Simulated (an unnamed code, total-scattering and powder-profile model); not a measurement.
# A powder scan of HRu2C

Simulated profile: kinematic lines, pseudo-Voigt shape with a Gaussian part from the instrument and a Lorentzian part 0.9λ/(D cos θ) + 4ε tan θ from the sample; no absorption or asymmetry.

Set-up: Co Kα1+Kα2 X-rays, λ = 1.789 Å (Kα1); 5° to 150° in steps of 0.02°; instrument width H² = U tan²θ + V tan θ + W with U = 0.00647, V = -0.00313, W = 0.0035 deg²; strongest peak 3000 counts, Poisson noise, background 5 % of it at low angle. The phase is pure HRu2C. A made-up structure: cell and coordinates come from a PBE relaxation of a made-up starting structure. Peaks picked from the smoothed scan:

```csv
2θ (°),height,FWHM (°)
23.592,4.6,0.196
41.888,100.0,0.213
48.252,20.1,0.224
50.720,60.7,0.244
69.824,16.8,0.337
79.211,9.0,0.398
84.858,6.6,0.394
89.347,10.1,0.450
91.230,5.5,0.443
98.435,3.8,0.494
109.831,1.5,0.696
117.847,3.0,0.778
124.420,4.7,0.774
132.554,5.1,1.021
143.245,2.3,0.722
```

Picked widths are read at half the prominence, so those of peaks with close neighbours or at the end of the range are artefacts. Each line has a Kα2 partner, which isn't picked apart here.

**Task.** Index the well-separated peaks and refine the cell.

On hexagonal axes (1/d² = 4(h² + hk + k²)/(3a²) + l²/c²) the peaks free of neighbours at other d are 23.592° = 003, 41.888° = 012, 48.252° = 006, 50.720° = 104, 69.824° = 110, 79.211° = 018, 84.858° = 202, 89.347° = 116, 91.230° = 024, 98.435° = 1 0 10, 117.847° = 208, 124.420° = 122, 132.554° = 214. Least squares on the picked positions gives a = 3.1265 Å, c = 13.1291 Å, r.m.s. 0.0130° in 2θ. The other picked peaks are weak, overlap or lie at the end of the range, and are left out of the fit. Where Kα1 and Kα2 aren't resolved the maximum lies above the Kα1 position, which biases the cell low.

The simulation used a = 3.1261 Å, c = 13.1351 Å in R-3m, with crystallites of 100 nm and microstrain 0.0005; 24 lines above 0.2 % of the strongest lie in the range and 15 maxima were picked. The fitted edges miss the true ones by up to 0.0060 Å.

All indices obey -h+k+l=3n, so the lattice is rhombohedrally centred (R). The space group sets no further condition on zones or rows. Absences alone leave R3, R-3, R32, R3m and R-3m; intensities must choose among them.

Measured cost: 16 s on 4 threads of Arm Neoverse V1, shared host (unnamed code, cell relaxation, PBE, HRu2C, 4 atoms, k-mesh 11×11×11, cutoff 420 eV).

[Logs are printed without paths, hosts, clocks, repeated set-up lines and the standing remarks that a program may print on its own settings, such as how far it seeks lower states.]

[A formula made up here can match a known compound.]
